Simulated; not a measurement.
# A ladder of settings on Ru(0001) slab (54 atoms)

One fixed geometry of Ru(0001) slab (54 atoms) is solved on a ladder of settings. A setting counts as converged where the r.m.s. difference of forces stays under 1 % of the r.m.s. force.

Main program and level: unnamed code; Kohn-Sham DFT, PBE, PAW (set soft_2), plane waves.

This is a report of a sequence of runs, with most program output left out.

### Step 1. Set-up

The cell holds 54 atoms: 54 Ru. Its edges and angles: a = 8.118 Å, b = 8.118 Å, c = 22.705 Å, α = 90.0°, β = 90.0°, γ = 60.0°. It derives from Ru (hcp). Hcp Ru (a = 2.706 Å, c = 4.282 Å), (0001) slab of 3 repeat layers, 3 x 3 surface cells, 12 Å of vacuum; not relaxed, displaced by a Gaussian of 0.02 Å. Vacuum lies along c.

Before any run, some limits are plain. Beside vacuum, support functions can miss their usual error bounds without a warning.

### Step 2. Plane-wave single point

The first run fixes the reference, at a cutoff of 420 eV.

Input file input.yaml:

```yaml
crystal:
  lattice:
    - [8.118, 0.0, 0.0]
    - [4.059, 7.03039, 0.0]
    - [0.0, 0.0, 22.705]
  atoms:
    - { symbol: Ru, position: [0.99264, 0.00274, 0.26579] }
    - { symbol: Ru, position: [0.89204, 0.22118, 0.35832] }
    - { symbol: Ru, position: [0.99768, 0.00077, 0.45238] }
    - { symbol: Ru, position: [0.89558, 0.21946, 0.54695] }
    - { symbol: Ru, position: [0.99681, 0.0032, 0.6409] }
    - { symbol: Ru, position: [0.89587, 0.21807, 0.73619] }
    - { symbol: Ru, position: [0.33709, 0.00134, 0.26444] }
    - { symbol: Ru, position: [0.21889, 0.22963, 0.35793] }
[... 42 atom lines left out ...]
    - { symbol: Ru, position: [0.66152, 0.66766, 0.45302] }
    - { symbol: Ru, position: [0.55007, 0.89219, 0.54539] }
    - { symbol: Ru, position: [0.66727, 0.66739, 0.64289] }
    - { symbol: Ru, position: [0.55662, 0.88788, 0.73562] }
kpoints:
  mp_grid: { grid: [3, 3, 1] }
hamiltonian:
  xc: pbe
scf:
  occupations: { method: cold, width: 0.15 }
output:
  forces: true
  populations: true
  dos:
    method: { smearing: { sigma: 0.08 } }
    de: 0.1
    projected: { site_lists: { Ru: [Ru] } }
  eigenvalues: true
  write_density: true
  write_potential: true
  volumetric_format: npy
  elf: true
```

Started as:

```console
$ dft run input.yaml --threads 4 --pin off --max-ram 8192MiB --backend cpu --events-out ev --progress --plain --runs-dir out
```

Elapsed: 5.7 min, on 4 threads of Arm Neoverse V2, shared host; peak memory 4.5 GiB.

The program notes that it cut back its work space to fit the memory limit and the exchange-correlation potential is rough where the density is thin.

Numbers from this run:

```
free energy                                   : -317429.8091 eV
free energy per atom                          : -5878.3298 eV/atom
SCF cycles                                    : 10
r.m.s. force component                        : 0.4311 eV/Å
longest force                                 : 1.466 eV/Å
Fermi energy                                  : 11.19 eV
levels partly filled by over 2 per cent       : 43
potential in mid-vacuum, over the Fermi level : 5.109 eV
potential 4.5 Å over the upper face           : 5.109 eV
potential 4.5 Å under the lower face          : 5.108 eV
spilling of the projection                    : 0.005659
```

The r.m.s. force component of 0.43 eV/Å sets the scale for the differences below.

### Step 3. Isolated slab (cell lengthened by the program)

Periodic images along the normal couple through the vacuum; this run cuts them off.

input.yaml, the sections that differ from step 2:

```yaml
crystal:
  lattice:
    - [8.118, 0.0, 0.0]
    - [4.059, 7.03039, 0.0]
    - [0.0, 0.0, 22.705]
  atoms:
    [... the 54 atom lines of step 2 ...]
  periodic: [true, true, false]
output:
  forces: true
  populations: true
  dos:
    method: { smearing: { sigma: 0.1 } }
    de: 0.1
    projected: { site_lists: { Ru: [Ru] } }
  eigenvalues: true
  write_density: true
  write_potential: true
  volumetric_format: npy
# kpoints, hamiltonian, scf: as in step 2
```

It took 22 min on 4 threads; peak memory 7.2 GiB; 84 min of CPU time.

The program notes that it cut back its work space to fit the memory limit and it set the height of the cell itself.

Forces differ from the reference by 0.007 meV/Å r.m.s., 0.0016 % of their size. It took 22 min and 12 cycles; the reference's time can't be set against it, since the two runs asked for unlike analyses.

The run gave:

```yaml
free_energy: -317429.8090 eV
free_energy_per_atom: -5878.3298 eV/atom
scf_cycles: 12
r_m_s_force_component: 0.4311 eV/Å
longest_force: 1.466 eV/Å
fermi_energy: -5.109 eV
levels_partly_filled_by_over_2_per_cent: 43
potential_4p5_a_over_the_upper_face: 5.111 eV
potential_4p5_a_under_the_lower_face: 5.106 eV
spilling_of_the_projection: 0.005659
```

Length of the force by element and coordination:

```tsv
element	coordination	atoms	mean length of the force (eV/Å)	spread	least	most
Ru	all	54	0.702	0.254	0.156	1.47
Ru	9	18	0.694	0.186	0.381	1.05
Ru	12	36	0.706	0.282	0.156	1.47
```

The mean of these charges, 0.091 e, is only the charge that the projection spills.

Löwdin charges by element and coordination (they lack the spilled electrons, 0.091 e an atom on average):

```tsv
element	coordination	atoms	mean charge (e)	spread	least	most
Ru	all	54	0.0905	0.0304	0.0457	0.132
Ru	9	18	0.0528	0.0038	0.0457	0.061
Ru	12	36	0.109	0.0176	0.088	0.132
```

Density of states as counts of states in windows of 0.5 eV (from the Fermi level), total and the larger projections:

```tsv
from (eV)	to (eV)	total	Ru d	Ru s
-10	-8	0.0	0.0	0.0
-8	-7.5	0.2	0.0	0.2
-7.5	-7	1.5	0.0	1.5
-7	-6.5	2.5	0.1	2.4
-6.5	-6	7.2	4.9	2.3
-6	-5.5	29.0	22.7	6.1
-5.5	-5	37.3	31.1	5.9
-5	-4.5	30.3	26.6	3.4
-4.5	-4	36.4	33.4	2.5
-4	-3.5	32.8	30.4	1.9
-3.5	-3	29.0	27.1	1.4
-3	-2.5	41.8	39.4	1.9
-2.5	-2	49.2	46.2	2.2
-2	-1.5	43.3	39.9	2.6
-1.5	-1	32.1	29.8	1.6
-1	-0.5	34.0	29.8	3.2
-0.5	0	24.3	22.0	1.6
0	0.5	34.4	32.6	1.3
0.5	1	36.8	34.4	1.8
```

The stored curve holds about 431 of the 864 electrons; the rest, give or take the few that broadening carries across the Fermi level, lie in deeper levels below its range.

The levels nearest the highest filled one (over half full), pooled over k-points and spins:

```tsv
level less the highest filled one (eV)	occupation
-0.0781	1.95
-0.0707	1.91
-0.0674	1.89
-0.0624	1.85
-0.0553	1.80
0	1.30
0.0318	0.987
0.0338	0.967
0.0398	0.91
0.0671	0.664
0.0705	0.635
0.0736	0.611
```

Planar average of the electrostatic potential energy along the normal, with the Fermi level as zero, after a running mean with a triangular window 4 Å wide at its base:

```tsv
height (Å)	potential energy (eV)
0.0	5.11
1.3	5.10
2.6	5.03
3.8	3.12
5.1	-6.62
6.5	-14.30
7.8	-14.73
9.1	-14.65
10.3	-14.73
11.6	-14.80
12.9	-14.80
14.2	-14.81
15.5	-14.67
16.7	-12.79
18.1	-1.87
19.4	4.61
20.7	5.09
22.0	5.11
23.3	5.11
24.5	5.11
25.8	5.11
27.1	5.11
28.5	5.11
29.8	5.11
31.0	5.11
32.3	5.11
33.6	5.11
34.9	5.11
36.2	5.11
37.4	5.11
38.7	5.11
40.1	5.11
41.4	5.11
42.7	5.11
44.0	5.11
45.2	5.11
```

### Step 4. Γ point alone

Dropping to Γ tests how far the cell itself samples the zone.

Input file input.yaml:

```yaml
crystal:
  lattice:
    - [8.118, 0.0, 0.0]
    - [4.059, 7.03039, 0.0]
    - [0.0, 0.0, 22.705]
  atoms:
    [... the 54 atom lines of step 2 ...]
kpoints:
  mp_grid: { grid: [1, 1, 1] }
hamiltonian:
  xc: pbe
scf:
  occupations: { method: cold, width: 0.15 }
output:
  forces: true
  populations: true
  dos:
    method: { smearing: { sigma: 0.15 } }
    de: 0.1
    projected: { site_lists: { Ru: [Ru] } }
  eigenvalues: true
```

Elapsed: 31 s, on 4 threads; peak memory 2 GiB; 2 min of CPU time.

Forces differ from the reference by 495 meV/Å r.m.s., 115 % of their size, far over a tolerance of 1 %; the energy by +644 meV/atom. The setting is coarser than the default on purpose.

### Step 5. Support functions medium

The cell is solved in localised support functions.

This step: Kohn-Sham DFT, PBE, PAW (set soft_2), localised support functions (medium).

input.yaml, the sections that differ from step 4:

```yaml
kpoints:
  mp_grid: { grid: [3, 3, 1] }
scf:
  occupations: { method: cold, width: 0.15 }
  eigensolver: { kind: { support_functions: { accuracy: medium } } }
  mixing: { beta: 0.2 }
  max_iter: 150
output:
  forces: true
# crystal, hamiltonian: as in step 4
```

The job ended after 3.7 min (4 threads; peak memory 3.6 GiB).

The program notes that the band table was not solved further than the SCF left it and it switched symmetry off.

Keys that differ from the reference: support_functions.accuracy = "medium", scf.max_iter = 150 and scf.mixing.beta = 0.2.

Forces differ from the reference by 1.1 meV/Å r.m.s., 0.24 % of their size, well within a tolerance of 1 %; the energy by -3.3 meV/atom.

### Step 6. The ladder side by side

Differences are against the plane-wave reference (Kohn-Sham DFT, PBE, PAW (set soft_2), plane waves), whose r.m.s. force component is 0.431 eV/Å. Energies are set beside the reference only for runs with its functional, potentials and electron count. Times are for 4 threads of Arm Neoverse V2, shared host. The reference's time includes the DOS, ELF and grids, which some other runs skip.

```tsv
run	Δ force, r.m.s. (meV/Å)	share of r.m.s. force (%)	Δ energy (meV/atom)	cycles	time	host memory (GiB)
reference	-	-	-	10	5.7 min	4.5
isolated slab (cell lengthened by the program)	0.007	0.0016	0.0028	12	22 min	7.2
Γ point alone	495	115	644	13	31 s	2.0
support functions medium	1.05	0.244	-3.26	14	3.7 min	3.6
```

### Step 7. The reference in detail

With the settings judged, the reference run is read for its physics.

Neighbours are counted within 3.12 Å (Ru-Ru).

Length of the force by element and coordination:

```tsv
element	coordination	atoms	mean length of the force (eV/Å)	spread	least	most
Ru	all	54	0.702	0.254	0.156	1.47
Ru	9	18	0.694	0.186	0.381	1.05
Ru	12	36	0.706	0.282	0.156	1.47
```

The mean of these charges, 0.091 e, is only the charge that the projection spills.

Löwdin charges by element and coordination (they lack the spilled electrons, 0.091 e an atom on average):

```tsv
element	coordination	atoms	mean charge (e)	spread	least	most
Ru	all	54	0.0905	0.0304	0.0458	0.132
Ru	9	18	0.0528	0.0038	0.0458	0.061
Ru	12	36	0.109	0.0176	0.088	0.132
```

States in the cell by windows of 1 eV, zero at the Fermi level; the larger projections on atomic orbitals stand beside the total:

```tsv
from (eV)	to (eV)	total	Ru d	Ru s
-14	-8	0.0	0.0	0.0
-8	-7	1.7	0.0	1.7
-7	-6	9.5	4.9	4.5
-6	-5	66.7	54.0	12.1
-5	-4	66.5	59.8	5.8
-4	-3	61.7	57.4	3.3
-3	-2	91.3	85.9	4.2
-2	-1	75.2	69.4	4.1
-1	0	58.0	51.6	4.8
0	1	71.8	67.5	3.1
```

The curve was stored every 0.100 eV, coarse against its broadening of 0.08 eV, so these counts are rough.

The stored curve holds about 431 of the 864 electrons; the rest, give or take the few that broadening carries across the Fermi level, lie in deeper levels below its range.

The levels nearest the highest filled one (over half full), pooled over k-points and spins:

```tsv
level less the highest filled one (eV)	occupation
-0.0781	1.95
-0.0707	1.91
-0.0675	1.89
-0.0624	1.85
-0.0553	1.80
0	1.30
0.0318	0.987
0.0338	0.967
0.0398	0.91
0.0671	0.664
0.0705	0.635
0.0736	0.611
```

Planar average of the electrostatic potential energy along the normal, with the Fermi level as zero, after a running mean with a triangular window 4 Å wide at its base:

```tsv
height (Å)	potential energy (eV)
0.0	5.11
0.7	5.11
1.3	5.11
2.0	5.09
2.6	5.03
3.3	4.63
3.8	3.10
4.5	-1.73
5.1	-6.65
5.8	-11.98
6.4	-14.09
7.1	-14.64
7.8	-14.73
8.4	-14.70
9.1	-14.65
9.6	-14.65
10.4	-14.73
10.9	-14.79
11.6	-14.80
12.2	-14.80
12.9	-14.80
13.5	-14.81
14.2	-14.81
14.8	-14.78
15.5	-14.67
16.2	-14.30
16.7	-12.72
17.5	-7.86
18.0	-2.95
18.7	2.38
19.3	4.42
20.0	5.00
20.6	5.08
21.3	5.11
21.9	5.11
22.6	5.11
```

Electrostatic potential energy in the ca plane at fractional y = 0.001, with atoms of Ru within 0.2 Å of it. With pseudopotentials it is smooth inside the atoms' cores, unlike the true potential.

Ten even steps from '0' (-88 eV) to '9' (16 eV), each cell a mean:
```
10158999998400379999997200489999999999999999
53579988998744689988998644799988999999999999
88899877899988899877899888999877899999999999
99999876799999999866899999998767899999999999
87899877899887899877899888999878999999999999
43479998998633589999998534799989999999999999
00168999998400279999997200489999999999999999
00158999998400279999996200489999999999999999
42479999998632589999998523689999999999999999
87899887899877899878899877899878999999999999
99999876899999999766899999999767899999999999
88899877899988999867899888999877899999999999
54689988999754689888998645899888999999999999
10269999998400379999996201589999999999999999
00058999997300279999986100489999999999999999
21379999998511489999997312689999999999999999
76789988899866799888898766899888999999999999
99999866799999999866899989999767899999999999
99999866799999999866899999999867899999999999
77789887899876899888899767899888999999999999
32379999998522589999997412689999999999999999
00058999997300279999996100489999999999999999
```
Columns run along c (16.0 Å, from fractional 0.25 to 0.96 of the cell; values clipped at the 3rd and 97th percentile), rows up along a (8.1 Å). Atoms in or near the plane, at fractional coordinates: Ru at (0.27, 0.99), Ru at (0.45, 0.00), Ru at (0.64, 0.00), Ru at (0.26, 0.34), Ru at (0.45, 0.33), Ru at (0.64, 0.33), Ru at (0.26, 0.67), Ru at (0.45, 0.67), Ru at (0.64, 0.66).

ELF in the ca plane at fractional y = 0.001, with atoms of Ru within 0.2 Å of it. It is the smooth field of the valence electrons, not physical close to the nuclei.

Ten even steps from '0' (0.00) to '9' (0.65), each cell a mean:
```
97974444444988954444446979844444554310000000
89854433344689644333344798544344433210000000
45444355434344443355334444343465332210000000
44443367434444443366434444443576322110000000
55444345434345444344344454343455332210000000
99854433444699744433444799644334443210000000
96974444444887954444445978844445554310000000
96974444444976954444436957944445554310000000
99854433444699844433444899644334443210000000
55444345334455444454344455344454332210000000
44443366434444443476334444443566322110000000
44444355434344443466334444343465322210000000
88744333344588644344444687444344333210000000
98964433444898954444446989744444554310000000
84874444444965954544436948844445554310000000
99964433444899844433445999744334444210000000
66544344344466444344344576444344333210000000
44343367434444443466434443443465322110000000
44343367534444443466434443443465322210000000
55444345444466444344344465344344333210000000
99964433444799844433445899744434444210000000
95874444444966954544436957944445554310000000
```
Columns run along c (16.0 Å, from fractional 0.25 to 0.96 of the cell), rows up along a (8.1 Å). Atoms in or near the plane, at fractional coordinates: Ru at (0.27, 0.99), Ru at (0.45, 0.00), Ru at (0.64, 0.00), Ru at (0.26, 0.34), Ru at (0.45, 0.33), Ru at (0.64, 0.33), Ru at (0.26, 0.67), Ru at (0.45, 0.67), Ru at (0.64, 0.66).

Löwdin charges run from +0.05 to +0.13 e, about a mean that is the spilled charge alone. Among metals such projection charges depend strongly on the orbitals used and are no measure of ionicity. Within 0.4 eV of the Fermi level the largest share is Ru d (95 % of the projected weight). The potential stands 5.11 eV above the Fermi level over the upper face and 5.11 eV under the lower one, a reading of the work function, with no dipole correction.

### Step 8. Structure statistics

Bonds and neighbours are counted at the geometry of the runs.

Normalised to the volume that the atoms fill. Pair distribution function in bins of 0.2 Å:

```tsv
r (Å)	total
2.50	0.18
2.70	8.06
2.90	0.00
3.10	0.00
3.30	0.00
3.50	0.00
3.70	1.20
3.90	0.68
4.10	0.00
4.30	0.39
4.50	0.10
4.70	3.86
4.90	0.02
5.10	1.65
5.30	0.35
5.50	0.75
5.70	0.00
5.90	0.27
6.10	1.21
6.30	1.01
6.50	0.45
6.70	0.60
6.90	0.90
7.10	2.49
7.30	0.14
7.50	0.06
7.70	0.50
7.90	0.00
```

Bonds by pair of elements; cutoffs follow the first minimum of g(r), held within bounds set by covalent radii, and pairs that aren't listed don't count as bonded:

```tsv
pair A-B	cutoff (Å)	bonds	mean length (Å)	spread (Å)	shortest (Å)	B about A	A about B
Ru-Ru	3.12	297	2.68	0.04	2.56	11	11
```

How many atoms have how many bonded neighbours:

```tsv
element	mean	9	12
Ru	11	18	36
```

Bond length by coordination (bonds to H left out):

```tsv
element	coordination	atoms	mean bond length (Å)
Ru	9	18	2.69
Ru	12	36	2.68
```

The first maximum of g(r) stands at about 2.68 Å. With the cutoffs above, 67 % of Ru atoms have 12 bonded neighbours.

Local excerpt of 13 atoms (numbers count through the whole input) about Ru11, which bears the longest force; x, y, z are measured from there.

```tsv
atom	x	y	z	distance (Å)	bonds	Löwdin charge (e)	Fx	Fy	Fz (eV/Å)
Ru11	0.00	0.00	0.00	0.00	12	0.13	0.01	-0.22	1.45
Ru10	0.02	1.52	-2.06	2.56	12	0.10	-0.38	0.93	-0.12
Ru46	-1.37	-0.79	-2.08	2.61	12	0.10	0.03	-0.07	0.13
Ru52	1.32	-0.77	-2.13	2.62	12	0.09	0.66	-0.51	1.00
Ru48	-1.31	-0.80	2.19	2.67	9	0.05	-0.40	0.14	-0.57
Ru12	-0.02	1.53	2.20	2.68	9	0.05	0.24	0.28	-0.72
Ru23	2.69	0.01	0.05	2.69	12	0.12	0.16	-0.18	0.47
Ru47	-1.36	-2.31	0.08	2.69	12	0.13	-0.06	-0.47	0.44
Ru54	1.35	-0.80	2.19	2.69	9	0.05	0.11	0.13	-0.60
Ru17	-1.37	2.33	0.07	2.71	12	0.13	0.23	-0.08	0.32
Ru29	1.33	2.36	0.06	2.71	12	0.13	0.33	-0.28	0.69
Ru53	1.35	-2.35	0.08	2.71	12	0.13	-0.18	0.21	0.05
Ru5	-2.72	0.01	0.03	2.73	12	0.13	0.22	-0.21	0.98
```

The column of bonds counts only the pairs Ru-Ru within 3.12 Å; other neighbours, such as metal atoms beside each other in a compound, aren't counted, and periodic images can show an atom twice.

### Step 9. Results

```json
{
 "free energy per atom": "-5878.3298 eV/atom",
 "r.m.s. force component": "0.4311 eV/Å",
 "potential in mid-vacuum, over the Fermi level": "5.109 eV",
 "wall time of the 4 DFT runs": "32 min"
}
```

What this shows: Tightening the reference moves its forces by 0.0016 % with cutting off the images along the normal, within the tolerance. No finished run tests a higher cutoff or a denser k-mesh on its own, so convergence there is open, and in a cell without a clear gap sampling can be the largest error. Of the other numerical variants, support functions medium (0.24 %) stays within 1 % of the reference; Γ point alone (115 %) lies over 1 %. Differences between support functions and plane waves include what basis error the plane-wave run still has.

In the run with isolated slab (cell lengthened by the program): the potential stands 5.11 eV above the Fermi level over the upper face and 5.11 eV under the lower one, a reading of the work function. In the reference run: 43 levels are partly filled, by over 2 % (on the run's k-points), as in a metal. The potential stands 5.11 eV above the Fermi level over the upper face and 5.11 eV under the lower one, a reading of the work function, with no dipole correction. With the cutoffs above, 67 % of Ru atoms have 12 bonded neighbours.

**Limits.** The geometry was built by rule, was displaced at random and isn't relaxed at this level: its force components are 0.43 eV/Å r.m.s.

[Logs are printed without paths, hosts, clocks, repeated set-up lines and the standing remarks that a program may print on its own settings, such as how far it seeks lower states.]

[Hosts, paths, dates, database ids (printed as entryN), source tags and the programs' standing remarks are cut or masked in the printed files.]
